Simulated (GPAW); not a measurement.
# Magnetic state of 1 ML Co on Ir(111), fcc site, 3 substrate layers from several starts, part 2 of 2

A self-consistent run ends on one state, which hangs on the start. Several orders of 1 ML Co on Ir(111), fcc site, 3 substrate layers are started in GPAW and their energies compared.

GPAW 26.7.0; PBE; plane waves with GPAW's PAW setups, scalar-relativistic.

So far. Step 2 (Start 1: ferro +): After 26 cycles the largest moment stands at 1.83 μB.

### Step 3. Run 2 (antiferro q=(0,1/2,0) +-)

Reversing part of the moments tests the sign of the couplings between them.

This order needs a doubled cell of 8 atoms. Its mesh is chosen so that both cells sample the same points.

File order2.py:

```python
import json
import numpy as np
from ase import Atoms
from ase.parallel import paropen, parprint
from gpaw import GPAW

atoms = Atoms(['Ir', 'Ir', 'Ir', 'Ir', 'Ir', 'Ir', 'Co', 'Co'],
    cell=[[2.709068, 0.0, 0.0],
         [-2.709068, 4.692242, 0.0],
         [0.0, 0.0, 20.506495]],
    scaled_positions=[[0.0, 0.0, 0.341355],
         [0.0, 0.5, 0.341355],
         [0.666667, 0.1666665, 0.449221],
         [0.666667, 0.6666665, 0.449221],
         [0.333333, 0.3333335, 0.557086],
         [0.333333, 0.8333335, 0.557086],
         [0.0, 0.0, 0.658645],
         [0.0, 0.5, 0.658645]],
    pbc=True,
    magmoms=[0.0, 0.0, 0.0, 0.0, 0.0, 0.0, 2.0, -2.0])
atoms.calc = GPAW(mode={'name': 'pw', 'ecut': 500},
    xc='PBE',
    kpts={'size': (14, 7, 1), 'gamma': True},
    occupations={'name': 'fermi-dirac', 'width': 0.05},
    convergence={'density': 1e-05, 'energy': 1e-05},
    maxiter=250,
    symmetry={'tolerance': 1e-4},
    txt='order2.txt')
e = atoms.get_potential_energy(force_consistent=True)
res = {'free_energy': e, 'energy_sigma0': atoms.get_potential_energy(), 'fermi_energy': atoms.calc.get_fermi_level()}
res['moments'] = atoms.get_magnetic_moments().tolist()
res['total'] = atoms.get_magnetic_moment()
parprint('site moments (muB):', np.round(res['moments'], 3))
parprint(f"total moment: {res['total']:.3f} muB")
parprint(f'free energy: {e:.6f} eV')
atoms.calc.write('order2.gpw')
with paropen('results.json', 'w') as f:
    json.dump(res, f)
```

Launch:

```sh
$ OMP_NUM_THREADS=1 mpirun -n 4 gpaw python order2.py > order2.log
```

Numbers of over 12 decimals in the logs are rounded to 6 here.

The log of the run:

```text
site moments (muB): [-0.031  0.031  0.082 -0.082 -0.031  0.031  1.617 -1.617]
total moment: 0.000 muB
free energy: -68.516726 eV

--- order2.txt ---
Input parameters:
  mode=PW(ecut=500),
  convergence={'density': 1e-05, 'energy': 1e-05},
  kpts=MonkhorstPack(size=(14, 7, 1), gamma=True),
  maxiter=250,
  occupations=Occupations(name='fermi-dirac', width=0.05),
  symmetry=Symmetry(tolerance=0.0001),
  xc=XC(name='PBE')

Diagonalizing LCAO Hamiltonian
Converting LCAO to pw mode

         Co
          Co

           Ir

            Ir
              Ir

         Ir
          Ir

Atoms  # Å, Bohr magnetons
|   | symbol |         x |        y |         z |    initial magnetic moments |
|---|--------|-----------|----------|-----------|-----------------------------|
| 0 |     Ir |  0.000000 | 0.000000 |  6.999995 | ( 0.0000,  0.0000,  0.0000) |
| 1 |     Ir | -1.354534 | 2.346121 |  6.999995 | ( 0.0000,  0.0000,  0.0000) |
| 2 |     Ir |  1.354535 | 0.782040 |  9.211948 | ( 0.0000,  0.0000,  0.0000) |
| 3 |     Ir |  0.000001 | 3.128161 |  9.211948 | ( 0.0000,  0.0000,  0.0000) |
| 4 |     Ir | -0.000001 | 1.564081 | 11.423881 | ( 0.0000,  0.0000,  0.0000) |
| 5 |     Ir | -1.354535 | 3.910202 | 11.423881 | ( 0.0000,  0.0000,  0.0000) |
| 6 |     Co |  0.000000 | 0.000000 | 13.506500 | ( 0.0000,  0.0000,  2.0000) |
| 7 |     Co | -1.354534 | 2.346121 | 13.506500 | ( 0.0000,  0.0000, -2.0000) |

Unit cell  # Å
| periodic |         x |        y |         z |   lengths |     angles |
|----------|-----------|----------|-----------|-----------|------------|
|      yes |  2.709068 | 0.000000 |  0.000000 |  2.709068 |  90.000000 |
|      yes | -2.709068 | 4.692242 |  0.000000 |  5.418135 |  90.000000 |
|      yes |  0.000000 | 0.000000 | 20.506495 | 20.506495 | 120.000007 |

Number of symmetries: 1

BZ-sampling:
  Number of BZ points: 98
  Number of IBZ points: 50

  Monkhorst-Pack size: [14, 7, 1]
  Monkhorst-Pack shift: [0.035714, 0.0, 0.0]

Plane wave coefficients: 6680
Cutoff: 500.0 eV

Spin-components: 2 (collinear spins)
Bands:           69
Projectors:      48
Spin-degeneracy: 1
Datatype:        complex128

Parallelization:
  kpt:    4
  domain: 1
  band:   1

Density:
  Valence electrons: 108.0
  Components: 2
  Grid points: [ 14  28 108]
  Charge: 0.0  # |e|

Potential:
  Grid points: [ 14  28 108]

[... setups left out ...]
Reference energy: -2982714.515825  # eV

eigensolver:
  PPCG
  Converge bands: occupied
  niter=2

density mixing:
  MSR1-Mixer
  Pratt-step length: 0.05
  Maximum mixing coefficient: 0.75
  Old densities: 10
  SVD Regularization: 0.005
  Good broyden scale: 1.0
  Trust region scale: 1.0
  Backstep threshold: 4.0
  History deletion threshold: 6.0
  Fourier metric: weight=20.0, sigma=0.015

occupation numbers:
  Fermi-Dirac:
    width: 0.0500  # eV

poisson solver:
  ecut: 4000.0  # eV

xc functional:
  name: PBE with 2 nearest neighbor stencil

convergence criteria:
- Maximum integral of absolute [dens]ity change: 1e-05 electrons / valence electron
- Maximum [total energy] change in last 3 cyles: 1e-05 eV / valence electron
- Maximum integral of absolute [eigenst]ate change: 4e-08 eV^2 / valence electron
maximum number of iterations: 250

SCF iterations
|iter     |      energy | eigst |  dens |  magmom |
|---------|-------------|-------|-------|---------|
|iter:   1|       0s |  -74.526204 | +0.30 |       |  +0.0000|
|iter:   2|      22s | -119.228737 | -0.38 | -0.89 |  +0.0000|
|iter:   3|      44s |  -70.054696 | -0.82 | -0.61 |  +0.0000|
|iter:   4|      67s |  -69.271105 | -1.99 | -1.21 |  -0.0000|
|iter:   5|      89s |  -69.859315 | -1.76 | -1.18 |  -0.0000|
|iter:   6|     111s |  -68.713769 | -2.08 | -1.16 |  -0.0000|
|iter:   7|     133s |  -68.489361 | -1.74 | -1.34 |  -0.0000|
|iter:   8|     155s |  -68.307626 | -2.32 | -1.48 |  +0.0000|
|iter:   9|     178s |  -68.328518 | -2.82 | -1.72 |  +0.0000|
|iter:  10|     200s |  -68.394523 | -2.87 | -1.83 |  -0.0000|
[... 13 iterations left out ...]
|iter:  24|     509s |  -68.473922c| -7.38 | -4.28 |  +0.0000|
|iter:  25|     531s |  -68.473939c| -7.42c| -4.61 |  -0.0000|
|iter:  26|     552s |  -68.473934c| -7.65c| -4.38 |  +0.0000|
|iter:  27|     574s |  -68.473933c| -7.89c| -4.68 |  -0.0000|
|iter:  28|     584s |  -68.473935c| -7.55c| -4.69 |  +0.0000|
|iter:  29|     594s |  -68.473931c| -7.63c| -4.98 |  -0.0000|
|iter:  30|     604s |  -68.473937c| -7.57c| -4.29 |  -0.0000|
|iter:  31|     614s |  -68.473935c| -7.58c| -4.65 |  +0.0000|
|iter:  32|     624s |  -68.473935c| -7.98c| -4.90 |  -0.0000|
|iter:  33|     634s |  -68.473934c| -8.72c| -5.33c|  +0.0000|

Converged in 33 steps
Energy contributions relative to reference atoms: (reference = -2982714.515825)

Energy contributions:
  Kinetic:          26.436281
  Coulomb:         -24.454780
  Zero:             -1.154641
  External:          0.000000
  Xc:              -69.258002
  Entropy:          -0.085584
  Spinorbit:         0.000000
  ----------------------------
  Free energy:     -68.516726
  Extrapolated:    -68.473934

dipole moment: (-17.083190, -29.632259, 0.099756)  # |e|*Ang

Total magnetic moment: (0.000000, 0.000000, 0.000000)

Local magnetic moments
|        x |        y |         z |
|----------|----------|-----------|
| 0.000000 | 0.000000 | -0.030760 |  # Ir   0
| 0.000000 | 0.000000 |  0.030760 |  # Ir   1
| 0.000000 | 0.000000 |  0.082112 |  # Ir   2
| 0.000000 | 0.000000 | -0.082113 |  # Ir   3
| 0.000000 | 0.000000 | -0.030590 |  # Ir   4
| 0.000000 | 0.000000 |  0.030590 |  # Ir   5
| 0.000000 | 0.000000 |  1.617199 |  # Co   6
| 0.000000 | 0.000000 | -1.617199 |  # Co   7

Fermi level: 2.740
Eigenvalues  # (at kpt = [0.000, 0.000, 0.000])
| band index |      eig [eV] | occ [0-1] |      eig [eV] | occ [0-1] |
|------------|---------------|-----------|---------------|-----------|
|          0 |       -47.387 |     1.000 |       -47.387 |     1.000 |
|        ... |               |           |               |           |
|         45 |         1.591 |     1.000 |         1.591 |     1.000 |
|         46 |         1.710 |     1.000 |         1.710 |     1.000 |
|         47 |         1.784 |     1.000 |         1.784 |     1.000 |
|         48 |         1.993 |     1.000 |         1.993 |     1.000 |
|         49 |         2.166 |     1.000 |         2.166 |     1.000 |
|         50 |         2.254 |     1.000 |         2.254 |     1.000 |
|         51 |         2.449 |     0.997 |         2.449 |     0.997 |
|         52 |         2.670 |     0.802 |         2.670 |     0.802 |
|         53 |         2.784 |     0.293 |         2.784 |     0.293 |
|         54 |         2.895 |     0.043 |         2.895 |     0.043 |
|         55 |         3.068 |     0.001 |         3.068 |     0.001 |
|         56 |         3.205 |     0.000 |         3.205 |     0.000 |
|         57 |         3.338 |     0.000 |         3.338 |     0.000 |
|         58 |         3.466 |     0.000 |         3.466 |     0.000 |
|         59 |         3.550 |     0.000 |         3.550 |     0.000 |
|         60 |         3.667 |     0.000 |         3.667 |     0.000 |
|        ... |               |           |               |           |
|         68 |         7.906 |     0.000 |         7.906 |     0.000 |

No gap
No difference between direct/indirect transitions
```

It took 11 min on 4 MPI ranks of Arm Neoverse V1, shared host; peak memory 1.9 GiB.

Spin moment in the augmentation sphere by atom:

```
atom  spin moment in the augmentation sphere (μB)
 Ir1                                        -0.03
 Ir2                                         0.03
 Ir3                                         0.08
 Ir4                                        -0.08
 Ir5                                        -0.03
 Ir6                                         0.03
 Co7                                         1.62
 Co8                                        -1.62
```

Read from the output:

| Property | Result |
| --- | --- |
| magnetization | 0 μB |
| final state | antiferromagnetic |

It lies 113 meV a seeded atom over the first start, and its largest moment is 1.62 μB against 1.83 μB.

### Step 4. Order 3, typed as no spin polarisation

A run without seeds gives the energy of the state without moments.

File nospin.py:

```python
import json
import numpy as np
from ase import Atoms
from ase.parallel import paropen, parprint
from gpaw import GPAW

atoms = Atoms(['Ir', 'Ir', 'Ir', 'Co'],
    cell=[[2.709068, 0.0, 0.0],
         [-1.354534, 2.346121, 0.0],
         [0.0, 0.0, 20.506495]],
    scaled_positions=[[0.0, 0.0, 0.341355],
         [0.666667, 0.333333, 0.449221],
         [0.333333, 0.666667, 0.557086],
         [0.0, 0.0, 0.658645]],
    pbc=True)
atoms.calc = GPAW(mode={'name': 'pw', 'ecut': 500},
    xc='PBE',
    kpts={'size': (14, 14, 1), 'gamma': True},
    occupations={'name': 'fermi-dirac', 'width': 0.05},
    convergence={'density': 1e-05, 'energy': 1e-05},
    maxiter=250,
    symmetry={'tolerance': 1e-4},
    txt='nospin.txt')
e = atoms.get_potential_energy(force_consistent=True)
res = {'free_energy': e, 'energy_sigma0': atoms.get_potential_energy(), 'fermi_energy': atoms.calc.get_fermi_level()}
parprint(f'free energy: {e:.6f} eV')
atoms.calc.write('nospin.gpw')
with paropen('results.json', 'w') as f:
    json.dump(res, f)
```

Launch:

```sh
$ OMP_NUM_THREADS=1 mpirun -n 4 gpaw python nospin.py > nospin.log
```

The log of the run:

```text
free energy: -34.100099 eV

--- nospin.txt ---
Input parameters:
  mode=PW(ecut=500),
  convergence={'density': 1e-05, 'energy': 1e-05},
  kpts=MonkhorstPack(size=(14, 14, 1), gamma=True),
  maxiter=250,
  occupations=Occupations(name='fermi-dirac', width=0.05),
  symmetry=Symmetry(tolerance=0.0001),
  xc=XC(name='PBE')

Diagonalizing LCAO Hamiltonian
Converting LCAO to pw mode

       Co

        Ir

           Ir

[...]
|          0 |       -47.393 |     2.000 |
|        ... |               |           |
|         21 |         1.084 |     2.000 |
|         22 |         1.136 |     2.000 |
|         23 |         1.136 |     2.000 |
|         24 |         1.714 |     2.000 |
[...]
|         33 |         3.376 |     0.000 |
|         34 |         7.536 |     0.000 |
|         35 |         7.887 |     0.000 |
|         36 |         9.304 |     0.000 |

No gap
No difference between direct/indirect transitions

[key lines of the parts left out:]
Free energy:     -34.100099
Converged in 25 steps
dipole moment: (-8.544520, -14.805438, 0.033911)  # |e|*Ang
Fermi level: 2.644
```

Elapsed: 32 s, on 4 MPI ranks; peak memory 0.82 GiB; 2.1 min of CPU time.

This step gave:

```
final state : non-magnetic (no spin polarisation)
```

It lies 271 meV a seeded atom over the first start.

### Step 5. The states side by side

These are free energies at a smearing of 0.05 eV, so its entropy term is in the differences. They are divided by the number of seeded atoms, so that cells of unlike size compare. Wavevectors q in the names are fractions of the reciprocal vectors of the first run's cell.

Orders:

```
                   start        final state  typed order kept  energy over the lowest (meV a seeded atom)  largest site moment (μB)  net moment (μB a primitive cell)  mesh matched  CPU time (s)
                 ferro +      ferromagnetic               yes                                           0                     1.831                             1.727           yes         268.1
antiferro q=(0,1/2,0) +-  antiferromagnetic               yes                                       112.9                     1.617                                 0           yes          2674
    no spin polarisation       non-magnetic                 -                                       271.2                         0                                 0           yes         127.6
```

### Step 6. Results

| Property | Result |
| --- | --- |
| lowest state found | ferromagnetic (typed ferro +) |
| largest site moment | 1.83 μB |
| next state | antiferromagnetic, 113 meV a seeded atom higher |
| energy gained by spin polarisation | 271 meV a seeded atom |

In words: The lowest state found is ferromagnetic, reached from the start ferro +, with moments up to 1.83 μB. The next state costs 113 meV a seeded atom. This is the lowest of 3 finished starts, no proof of the ground state.

[Logs and program files are shortened in this print: banners, set-up blocks, solver, clock and traceback lines can be left out without a mark of their own.]

[Logs are printed without paths, hosts, clocks, repeated set-up lines and the standing remarks that a program may print on its own settings, such as how far it seeks lower states.]

[Hosts, paths, dates, database ids (printed as entryN), source tags and the programs' standing remarks are cut or masked in the printed files.]

[Where a cell is said to come from a database of computed structures, the database is the Materials Project.]
